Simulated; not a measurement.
## Ti2CF2 monolayer: heat capacity C_V against temperature, fitted and tested on a withheld row

System: Ti2CF2 monolayer, 1 C, 2 Ti and 2 F in the cell. Cell as run: a = 3.017, b = 3.017, c = 33.200 Å, angles 90.0, 90.0, 120.0°, 5 atoms. From the study “Ti2CF2 monolayer: from the cell to its phonons”.

Method: DFT PBEsol, scalar-relativistic, plane waves, PAW. Settings shared by all rows: cutoff 420 eV, 20×20×1 k-mesh, 4×4×1 q-mesh, Methfessel-Paxton occupations, smearing width 0.15 eV. This run has no spin polarisation, although Ti can carry a moment. Values taken over the cell's volume include its vacuum. The program's warnings: symmetry narrowed by fft grid and vibrations at or below zero. In a sheet or slab the interpolated bending branch near Γ is rough, since the rotational sum rule isn't imposed. The starting cell was built on a prototype and not taken from a measurement. These are harmonic frequencies at zero temperature: anharmonic shifts, linewidths and thermal expansion are left out.

Harmonic thermodynamic functions per atom, from the density of states. Interpolated from a 4×4×1 q mesh.

The table, with one value held back:

```
temperature (K)  heat capacity C_V (J/mol-atom/K)
              0                              0.00
            100                              6.74
            200                             15.19
            300                             19.23
            400                             21.30
            500                             22.45
            600                             23.14
            700                                 ?
            800                             23.88
            900                             24.09
           1000                             24.24
```

Choose a law, fit it, and give the withheld heat capacity C_V (temperature = 700 K).

**Law.** At high temperature the harmonic heat capacity approaches 3R as C_V = 3R (1 − Θ²/20T² + b/T⁴), a parabola in 1/T², with Θ the second-moment Debye temperature. Only rows above 0.85 × 3R are used. In symbols, C_V = c0 + c1 w + c2 w², w = 10⁴/T², with heat capacity C_V in J/mol-atom/K.

**Fit.** Least squares on 6 rows gives c0 = 24.9034, c1 = -68.0248 and c2 = 166.037.

```
temperature (K)         w  computed     fit  computed − fit
            400    0.0625     21.30  21.300           0.000
            500      0.04     22.45  22.448           0.002
            600  0.027778     23.14  23.142          -0.002
            800  0.015625     23.88  23.881          -0.001
            900  0.012346     24.09  24.089           0.001
           1000      0.01     24.24  24.240           0.000
```

The intercept, 24.9, stands against 3R = 24.94 J/(mol K). From the linear term, Θ = √(−20 × 10⁴ c1 / c0) = 739 K.

**Prediction.** At temperature = 700 K, w = 0.020408, so the law predicts 23.584 J/mol-atom/K. The computed value is 23.58 J/mol-atom/K, within one unit of its last digit of the prediction. The row lies between fitted rows, so this is an interpolation. The miss is of the size of the rounding of the printed values.

The run (DFPT phonons, PBEsol, Ti2CF2, 5 atoms, k-mesh 20×20×1, cutoff 420 eV, q-mesh 4×4×1) took 12 min on 8 threads of Arm Neoverse V2, shared host.

[Logs are printed without paths, hosts, clocks, repeated set-up lines and the standing remarks that a program may print on its own settings, such as how far it seeks lower states.]

[Hosts, paths, dates, database ids (printed as entryN), source tags and the programs' standing remarks are cut or masked in the printed files.]
